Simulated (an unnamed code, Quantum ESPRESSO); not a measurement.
## Mode couplings of HfSc in the Bh ordering in a second program

What λ does ph.x give for HfSc in the Bh ordering, and how does it hang on the broadening? The first relaxation steps of the session are not shown, so no cell shown is the starting entry, unless a step says so.

Main program and level: the unnamed code and Quantum ESPRESSO 7.5; DFT PBEsol, scalar-relativistic, plane waves, PAW, in the first sound run; inputs show where later runs differ.

The structure was built from a prototype and need not be the compound's stable phase.

### Step 1. The cell after earlier relaxation steps

It takes space group P-6m2 (No. 187, hexagonal). The conventional cell has a = 3.197 Å, b = 3.197 Å, c = 5.025 Å, α = 90.00°, β = 90.00°, γ = 120.00°. Nearest to Hf lie 6 Sc at 3.12 Å and 6 Hf at 3.20 Å. Nearest to Sc lie 6 Hf at 3.12 Å and 6 Sc at 3.20 Å. Farther neighbours are not listed.

### Step 2. Relaxing tightly for phonons

Phonons are second derivatives about the minimum, so the remaining forces must be small: the thresholds are tightened. Earlier relaxation steps are not shown.

The input, input.yaml:

```yaml
crystal:
  lattice:
    - [3.1974533368, -2.8613e-06, 0.0]
    - [-1.5987241905, 2.7690772477, 0.0]
    - [0.0, 0.0, 5.0253497726]
  atoms:
    - { symbol: Hf, position: [0.3333333333, 0.6666666667, 0.25] }
    - { symbol: Sc, position: [0.6666666667, 0.3333333333, 0.75] }
kpoints:
  mp_grid: { grid: [12, 12, 6] }
hamiltonian:
  xc: pbesol
scf:
  occupations: { method: methfessel_paxton, width: 0.2 }
output:
  forces: true
  stress: true
  eigenvalues: true
relax:
  adjacent_minimum: "off"
  f_tol: 0.001
  max_steps: 60
  cell: { stress_tol: 0.01 }
```

Started as:

```bash
$ dft run input.yaml --threads 4 --pin off --max-ram 8192MiB --backend cpu --events-out ev --progress --plain --runs-dir out
```

Numbers of over 12 decimals in the logs are rounded to 6 here.

Log:

```text
[the first part of the log is left out]
  E_xc         = -401.302321
  E_vxc        = -394.775447  (∫ρ·V_xc dr)
  E_paw        = -7739.486662  (= ΣΔE_a)
  E_vpaw       = 1302.705450  (= ΣTr[D̂ρ^β])
  E_aug_tail   = 0.000009  (compensation charges beyond the density's cutoff)
  E_ewald      = -5400.360971
  E_core_change = 1.380117  (= ΣΔE_core)
  E_smearing   = -0.001293  (= −TS)
  E_closure    = 0.000000  (closes the sum)
  Σ components = -17709.371863   (vs F -17709.371863, Δ=0.00e0)
--- Forces (eV/Å), atoms counted from 1 ---
  atom   1  Hf     0.00000000    -0.00000000     0.00000000
  atom   2  Sc    -0.00000000     0.00000000     0.00000000
  max |Σ_I F_I| component: 0.00e0 eV/Å
--- Stress (GPa, compression-positive) ---
       -0.003301      -0.000000       0.000000
        0.000000      -0.003301       0.000000
        0.000000       0.000000      -0.001698
  P = ⅓ Tr σ = -0.0028 GPa (-0.028 kbar)
--- Band table (eV; the first three rows and the last of 76) ---
  k-point 0: bands = ["-46.6809", "-33.8487", "-15.4780", "-15.0389", "-15.0389", "-12.5604", "-12.3889", "-12.3889", "3.3317", "3.3477", "3.3477", "3.3512", "3.3598", "3.3598", "3.4301", "8.6504", "12.3909", "15.8770", "16.5465", "16.5465", "16.8804", "17.2274", "17.2274"]
  k-point 1: bands = ["-46.6809", "-33.8488", "-15.4682", "-15.0387", "-15.0387", "-12.5757", "-12.3892", "-12.3892", "3.3313", "3.3479", "3.3479", "3.3513", "3.3598", "3.3598", "3.4301", "8.8576", "12.2570", "15.6294", "16.4338", "16.4338", "16.7093", "17.0718", "17.0718"]
  k-point 2: bands = ["-46.6809", "-33.8491", "-15.4481", "-15.0382", "-15.0382", "-12.6066", "-12.3899", "-12.3899", "3.3306", "3.3482", "3.3482", "3.3516", "3.3598", "3.3598", "3.4301", "9.4015", "11.7792", "15.3764", "16.2950", "16.3310", "16.3310", "16.7637", "16.7637"]
  k-point 75: bands = ["-46.6407", "-33.7887", "-15.4451", "-15.4279", "-15.3610", "-12.6570", "-12.6390", "-12.5290", "3.3380", "3.3402", "3.3555", "3.3562", "3.3577", "3.3654", "3.4103", "14.0241", "14.1446", "14.1721", "14.2400", "15.0223", "15.3740", "17.6321", "17.7141"]
--- Relaxed structure (3 steps of the walk, 3 accepted, 1 SCFs on fresh bases) ---
  F+E_penalty+E_count = -17709.37186296 eV   max|allowed force component| = 1.850e-16 eV/Å   (the final SCF, on the basis selected at the relaxed cell)
  cell:  # Å, volume = 44.4906 Å³
    - [3.197839, -2.861610991261004e-6, 0.0]
    - [-1.598917, 2.769411, 0.0]
    - [0.0, 0.0, 5.023709]
  atoms:
    - { symbol: Hf, position: [0.333333, 0.666667, 0.25] }
    - { symbol: Sc, position: [0.666667, 0.333333, 0.750000] }
```

Elapsed: 13 s, on 4 threads of Arm Neoverse N1, shared host; peak memory 0.45 GiB.

Little changed from the start: no atom moved by 0.005 Å and no cell edge by 0.1 %.

Numbers from this step:

```
pressure          : -0.002767 GPa
volume per atom   : 22.25 Å³
metallic on mesh  : yes
gap on the k-mesh : 0 eV
```

The largest force is now zero by symmetry and the largest stress component 0.0033 GPa.

### Step 3. Second program, ground state

ph.x needs a tightly converged ground state on the same k mesh; the cell is that of the step before.

This step: DFT PBEsol, scalar-relativistic, plane waves, GBRV ultrasoft pseudopotentials (Quantum ESPRESSO 7.5).

The input, pw.in:

```
&CONTROL
  calculation = 'scf'
  prefix      = 'x'
  outdir      = './tmp'
  pseudo_dir  = './pseudo'
  tprnfor     = .true.
  tstress     = .true.
/
&SYSTEM
  ibrav       = 0
  nat         = 2
  ntyp        = 2
  ecutwfc     = 45.0
  ecutrho     = 360.0
  occupations = 'smearing'
  smearing    = 'fd'
  degauss     = 0.00734986
  nbnd        = 21
/
&ELECTRONS
  conv_thr    = 1.0d-11
  mixing_beta = 0.5
/
ATOMIC_SPECIES
 Hf    178.4900  Hf.upf
 Sc     44.9559  Sc.upf
CELL_PARAMETERS angstrom
     3.197838604   -0.000002862    0.000000000
    -1.598916824    2.769410899    0.000000000
     0.000000000    0.000000000    5.023709128
ATOMIC_POSITIONS crystal
 Hf     0.333333333   0.666666667   0.250000000
 Sc     0.666666667   0.333333333   0.750000000
K_POINTS automatic
 8 8 4 0 0 0
```

Started as:

```bash
$ OMP_NUM_THREADS=1 mpirun -n 4 pw.x -nk 4 -in pw.in > pw.x.log
```

Log:

```text
Program PWSCF v.7.5

     This program is part of the open-source Quantum ESPRESSO suite
     for quantum simulation of materials; please cite
         "P. Giannozzi et al., J. Phys.:Condens. Matter 21 395502 (2009);
         "P. Giannozzi et al., J. Phys.:Condens. Matter 29 465901 (2017);
         "P. Giannozzi et al., J. Chem. Phys. 152 154105 (2020);
     in publications or presentations arising from this work. More details at

     Message from routine setup:
     using ibrav=0 with symmetry is DISCOURAGED, use correct ibrav instead

     G-vector sticks info
     --------------------
     sticks:   dense  smooth     PW     G-vecs:    dense   smooth      PW
     Sum         913     451    139                34689    12227    2069

     Using Slab Decomposition

     bravais-lattice index     =            0
     lattice parameter (alat)  =       6.0430  a.u.
     unit-cell volume          =     300.2374 (a.u.)^3
     number of atoms/cell      =            2
     number of atomic types    =            2
     number of electrons       =        23.00
     number of Kohn-Sham states=           21
     kinetic-energy cutoff     =      45.0000  Ry
     charge density cutoff     =     360.0000  Ry
     scf convergence threshold =      1.0E-11
     mixing beta               =       0.5000
     number of iterations used =            8  plain     mixing
     Exchange-correlation= SLA  PW   PSX  PSC
                           (   1   4  10   8   0   0   0)

     celldm(1)=   6.043039  celldm(2)=   0.000000  celldm(3)=   0.000000
     celldm(4)=   0.000000  celldm(5)=   0.000000  celldm(6)=   0.000000

     crystal axes: (cart. coord. in units of alat)
               a(1) = (   1.000000  -0.000001   0.000000 )
               a(2) = (  -0.499999   0.866026   0.000000 )
               a(3) = (   0.000000   0.000000   1.570970 )

     reciprocal axes: (cart. coord. in units 2 pi/alat)
               b(1) = (  1.000001  0.577349 -0.000000 )
               b(2) = (  0.000001  1.154701 -0.000000 )
               b(3) = ( -0.000000 -0.000000  0.636549 )

     PseudoPot. # 1 for Hf read from file:
     ./pseudo/Hf.upf
     Pseudo is Ultrasoft + core correction, Zval = 12.0
     Using radial grid of  921 points,  8 beta functions with:
                l(1) =   0
                l(2) =   0
                l(3) =   0
                l(4) =   1
                l(5) =   1
                l(6) =   2
                l(7) =   2
                l(8) =   3
     Q(r) pseudized with  6 coefficients,  rinner =    1.200   1.200   1.200
                                                       1.200   1.200   1.200
                                                       1.200

     PseudoPot. # 2 for Sc read from file:
     ./pseudo/Sc.upf
     Pseudo is Ultrasoft + core correction, Zval = 11.0
     Using radial grid of  849 points,  6 beta functions with:
                l(1) =   0
                l(2) =   0
                l(3) =   1
                l(4) =   1
                l(5) =   2
                l(6) =   2
     Q(r) pseudized with  6 coefficients,  rinner =    1.200   1.200   1.200
                                                       1.200   1.200

     atomic species   valence    mass     pseudopotential
     Hf               12.00   178.49000     Hf( 1.00)
     Sc               11.00    44.95590     Sc( 1.00)

      6 Sym. Ops. (no inversion) found ( 3 have fractional translation)

   Cartesian axes

     site n.     atom                  positions (alat units)
         1        Hf     tau(   1) = (   0.0000005   0.5773503   0.3927425  )
         2        Sc     tau(   2) = (   0.5000003   0.2886747   1.1782276  )

     number of k points=    36  Fermi-Dirac smearing, width (Ry)=  0.0073
                       cart. coord. in units 2pi/alat
        k(    1) = (   0.0000000   0.0000000   0.0000000), wk =   0.0078125
        k(    2) = (   0.0000000   0.0000000   0.1591373), wk =   0.0156250
        k(    3) = (   0.0000000   0.0000000  -0.3182747), wk =   0.0078125
        k(    4) = (   0.0000001   0.1443376   0.0000000), wk =   0.0468750
        k(    5) = (   0.0000001   0.1443376   0.1591373), wk =   0.0937500
        k(    6) = (   0.0000001   0.1443376  -0.3182747), wk =   0.0468750
        k(    7) = (   0.0000003   0.2886751   0.0000000), wk =   0.0468750
        k(    8) = (   0.0000003   0.2886751   0.1591373), wk =   0.0937500
        k(    9) = (   0.0000003   0.2886751  -0.3182747), wk =   0.0468750
        k(   10) = (   0.0000004   0.4330127   0.0000000), wk =   0.0468750
        k(   11) = (   0.0000004   0.4330127   0.1591373), wk =   0.0937500
        k(   12) = (   0.0000004   0.4330127  -0.3182747), wk =   0.0468750
        k(   13) = (  -0.0000005  -0.5773503   0.0000000), wk =   0.0234375
        k(   14) = (  -0.0000005  -0.5773503   0.1591373), wk =   0.0468750
        k(   15) = (  -0.0000005  -0.5773503  -0.3182747), wk =   0.0234375
        k(   16) = (   0.1250002   0.2165062   0.0000000), wk =   0.0468750
[...]
k(   29) = (   0.1249997  -0.3608440   0.1591373), wk =   0.0937500
        k(   30) = (   0.1249997  -0.3608440  -0.3182747), wk =   0.0468750
        k(   31) = (   0.2500004   0.4330125   0.0000000), wk =   0.0468750
        k(   32) = (   0.2500004   0.4330125   0.1591373), wk =   0.0937500
        k(   33) = (   0.2500004   0.4330125  -0.3182747), wk =   0.0468750
        k(   34) = (   0.2500005   0.5773500   0.0000000), wk =   0.0468750
        k(   35) = (   0.2500005   0.5773500   0.1591373), wk =   0.0937500
        k(   36) = (   0.2500005   0.5773500  -0.3182747), wk =   0.0468750

     Dense  grid:    34689 G-vectors     FFT dimensions: (  40,  40,  60)

     Smooth grid:    12227 G-vectors     FFT dimensions: (  25,  25,  48)

     Check: negative core charge=   -0.000005

     Initial potential from superposition of free atoms

     starting charge      20.9977, renormalised to      23.0000

     negative rho (up, down):  1.185E-01 0.000E+00
     Starting wfcs are   26 randomized atomic wfcs

     Self-consistent Calculation

     iteration #  1     ecut=    45.00 Ry     beta= 0.50
     Davidson diagonalization with overlap
     ethr =  1.00E-02,  avg # of iterations =  4.0

     negative rho (up, down):  1.119E-01 0.000E+00

     total energy              =    -252.07508522 Ry
     estimated scf accuracy    <       2.79813622 Ry

     iteration #  2     ecut=    45.00 Ry     beta= 0.50
     Davidson diagonalization with overlap
     ethr =  1.00E-02,  avg # of iterations =  3.1

[...]
negative rho (up, down):  1.139E-01 0.000E+00

     total energy              =    -252.77919476 Ry
     estimated scf accuracy    <          5.9E-10 Ry

     iteration # 13     ecut=    45.00 Ry     beta= 0.50
     Davidson diagonalization with overlap
     ethr =  2.55E-12,  avg # of iterations =  4.0

     negative rho (up, down):  1.139E-01 0.000E+00

     total energy              =    -252.77919476 Ry
     estimated scf accuracy    <          9.8E-11 Ry

     iteration # 14     ecut=    45.00 Ry     beta= 0.50
     Davidson diagonalization with overlap
     ethr =  4.27E-13,  avg # of iterations =  2.0

     negative rho (up, down):  1.139E-01 0.000E+00

     End of self-consistent calculation

          k = 0.0000 0.0000 0.0000 (  1509 PWs)   bands (ev):

   -49.2505 -36.4462 -18.0449 -17.6035 -17.6035 -15.1580 -14.9856 -14.9856
     6.0482   9.7985  13.2727  13.9647  13.9647  14.2935  14.6417  14.6417
    15.0640  15.0640  17.3019  17.3019  21.1240

          k = 0.0000 0.0000 0.1591 (  1550 PWs)   bands (ev):

   -49.2504 -36.4466 -18.0251 -17.6031 -17.6031 -15.1889 -14.9863 -14.9863
     6.4982   9.4662  12.8635  13.7844  13.7844  13.9274  14.3334  14.3334
    15.6646  15.6646  17.3583  17.3583  22.5877

          k = 0.0000 0.0000-0.3183 (  1556 PWs)   bands (ev):

   -49.2504 -36.4469 -18.0047 -17.6026 -17.6026 -15.2202 -14.9870 -14.9870
     7.2343   8.7376  12.8307  13.3956  13.7620  13.7620  13.9937  13.9937
    16.3622  16.3622  17.1740  17.1740  23.7338

          k = 0.0000 0.1443 0.0000 (  1531 PWs)   bands (ev):

   -49.2452 -36.4385 -18.0278 -17.6886 -17.6235 -15.1567 -15.0436 -14.9984
     6.4831  10.1626  12.7954  13.2552  14.3124  14.3382  14.7251  14.7817
    14.7820  14.9657  17.4625  18.1337  21.0569

          k = 0.0000 0.1443 0.1591 (  1539 PWs)   bands (ev):

   -49.2452 -36.4388 -18.0115 -17.6893 -17.6229 -15.1823 -15.0423 -14.9993
     6.9209   9.8135  12.4430  13.3084  13.8648  14.0637  14.2631  14.5871
    15.5804  15.6406  17.4008  17.6981  22.5743

          k = 0.0000 0.1443-0.3183 (  1558 PWs)   bands (ev):

   -49.2452 -36.4390 -17.9947 -17.6903 -17.6223 -15.2072 -15.0417 -15.0002
     7.6647   9.0148  12.6531  13.0478  13.5275  13.9299  14.0775  14.2104
    16.3858  16.4165  17.0204  17.1803  24.0788

          k = 0.0000 0.2887 0.0000 (  1531 PWs)   bands (ev):

   -49.2326 -36.4197 -17.9859 -17.8892 -17.6713 -15.1814 -15.1537 -15.0291
     7.6381  10.8933  11.8979  12.4222  13.8140  14.2205  14.2448  15.2692
    15.5448  15.9811  17.7065  19.7029  20.7126

          k = 0.0000 0.2887 0.1591 (  1544 PWs)   bands (ev):

   -49.2326 -36.4199 -17.9790 -17.8918 -17.6705 -15.1837 -15.1585 -15.0306
     8.0106  10.5273  11.7762  12.5674  13.5470  14.0571  14.3406  15.2491
    15.9248  16.0176  17.4649  18.3632  22.1036

          k = 0.0000 0.2887-0.3183 (  1542 PWs)   bands (ev):

[...]
16.7398  16.7443  16.7537  17.1789  24.1366

          k = 0.0000 0.4330 0.0000 (  1527 PWs)   bands (ev):

[...]
16.7061  17.6112  17.8437  20.1255  21.1409

          k = 0.0000 0.4330 0.1591 (  1526 PWs)   bands (ev):

[...]
16.7428  16.9103  17.9490  18.7124  21.0738

          k = 0.0000 0.4330-0.3183 (  1534 PWs)   bands (ev):

[...]
16.6966  17.2152  17.3414  17.9132  22.3533

          k =-0.0000-0.5774 0.0000 (  1534 PWs)   bands (ev):

[...]
17.7756  17.8818  18.7791  19.5273  20.9627

          k =-0.0000-0.5774 0.1591 (  1526 PWs)   bands (ev):

[...]
16.9265  17.5072  18.6723  18.7874  20.9628

          k =-0.0000-0.5774-0.3183 (  1520 PWs)   bands (ev):

[...]
16.8172  17.3171  17.9141  18.7883  21.0533

          k = 0.1250 0.2165 0.0000 (  1537 PWs)   bands (ev):

[...]
15.1301  15.7822  17.5576  19.3439  20.8551

          k = 0.1250 0.2165 0.1591 (  1540 PWs)   bands (ev):

[...]
k = 0.1250 0.2165-0.3183 (  1550 PWs)   bands (ev):

[...]
k = 0.1250 0.3608 0.0000 (  1529 PWs)   bands (ev):

[...]
k = 0.1250 0.3608 0.1591 (  1525 PWs)   bands (ev):

[...]
k = 0.1250 0.3608-0.3183 (  1532 PWs)   bands (ev):

[...]
k = 0.1250 0.5052 0.0000 (  1532 PWs)   bands (ev):

[...]
k = 0.1250 0.5052 0.1591 (  1530 PWs)   bands (ev):

[...]
k = 0.1250 0.5052-0.3183 (  1520 PWs)   bands (ev):

[...]
k = 0.1250-0.5052 0.0000 (  1532 PWs)   bands (ev):

[...]
k = 0.1250-0.5052 0.1591 (  1530 PWs)   bands (ev):

[...]
k = 0.1250-0.5052-0.3183 (  1520 PWs)   bands (ev):

[...]
k = 0.1250-0.3608 0.0000 (  1529 PWs)   bands (ev):

[...]
k = 0.1250-0.3608 0.1591 (  1525 PWs)   bands (ev):

[...]
16.3494  16.8671  17.7041  18.8380  21.6456

          k = 0.1250-0.3608-0.3183 (  1532 PWs)   bands (ev):

[...]
16.7748  16.9563  17.2937  17.8085  23.0837

          k = 0.2500 0.4330 0.0000 (  1520 PWs)   bands (ev):

[...]
16.8327  17.4533  18.5027  19.9966  20.5296

          k = 0.2500 0.4330 0.1591 (  1518 PWs)   bands (ev):

[...]
16.6467  17.2639  19.0280  19.2453  20.5548

          k = 0.2500 0.4330-0.3183 (  1532 PWs)   bands (ev):

   -49.2147 -36.3930 -18.0674 -17.9364 -17.8485 -15.2842 -15.1469 -15.1369
    10.5187  10.5864  11.9350  12.4620  12.7970  12.8014  14.7800  14.9507
    17.0768  17.4662  17.8042  19.4064  21.2314

          k = 0.2500 0.5774 0.0000 (  1520 PWs)   bands (ev):

   -49.2110 -36.3875 -18.0633 -17.9146 -17.9135 -15.2999 -15.1943 -15.1485
    10.8053  11.1075  11.3470  11.5702  13.0423  13.5846  14.6330  16.7484
    17.0210  17.3874  18.6026  18.9736  19.6371

          k = 0.2500 0.5774 0.1591 (  1532 PWs)   bands (ev):

   -49.2110 -36.3875 -18.0673 -17.9216 -17.9157 -15.2935 -15.1928 -15.1385
    10.7707  11.2106  11.6343  11.7035  12.8174  13.2366  14.6492  16.2605
    16.7809  17.3345  18.5664  19.6229  20.5061

          k = 0.2500 0.5774-0.3183 (  1522 PWs)   bands (ev):

   -49.2110 -36.3874 -18.0713 -17.9291 -17.9169 -15.2881 -15.1902 -15.1286
    10.9489  10.9771  12.1078  12.1349  12.4528  12.7243  15.0282  15.1385
    16.7879  17.4945  18.6560  19.9978  20.6661

     the Fermi energy is    12.3932 ev

!    total energy              =    -252.77919476 Ry
     estimated scf accuracy    <          6.5E-12 Ry
     smearing contrib. (-TS)   =      -0.00601915 Ry
     internal energy E=F+TS    =    -252.77317561 Ry

     The total energy is F=E-TS. E is the sum of the following terms:
     one-electron contribution =     -54.23771020 Ry
     hartree contribution      =      33.75560146 Ry
     xc contribution           =     -88.47383374 Ry
     ewald contribution        =    -143.81723313 Ry

     convergence has been achieved in  14 iterations

     negative rho (up, down):  1.139E-01 0.000E+00

     Forces acting on atoms (cartesian axes, Ry/au):

     atom    1 type  1   force =     0.00000000    0.00000000    0.00000000
     atom    2 type  2   force =     0.00000000    0.00000000    0.00000000

     Total force =     0.000000     Total SCF correction =     0.000000

     Computing stress (Cartesian axis) and pressure

     negative rho (up, down):  1.139E-01 0.000E+00
          total   stress  (Ry/bohr**3)                   (kbar)     P=        1.09
   0.00000093   0.00000000   0.00000000            0.14        0.00        0.00
   0.00000000   0.00000093   0.00000000            0.00        0.14        0.00
   0.00000000   0.00000000   0.00002027            0.00        0.00        2.98

     Writing all to output data dir ./tmp/x.save/ :
     XML data file, charge density, pseudopotentials, collected wavefunctions

   JOB DONE.
```

Numbers from this step:

- pressure: 0.1087 GPa

With these potentials, mesh and smearing the cell is at 0.11 GPa.

(Part 1 of 3 ends here.)

[Logs are printed without paths, hosts, clocks, repeated set-up lines and the standing remarks that a program may print on its own settings, such as how far it seeks lower states.]

[Hosts, paths, dates, database ids (printed as entryN), source tags and the programs' standing remarks are cut or masked in the printed files.]
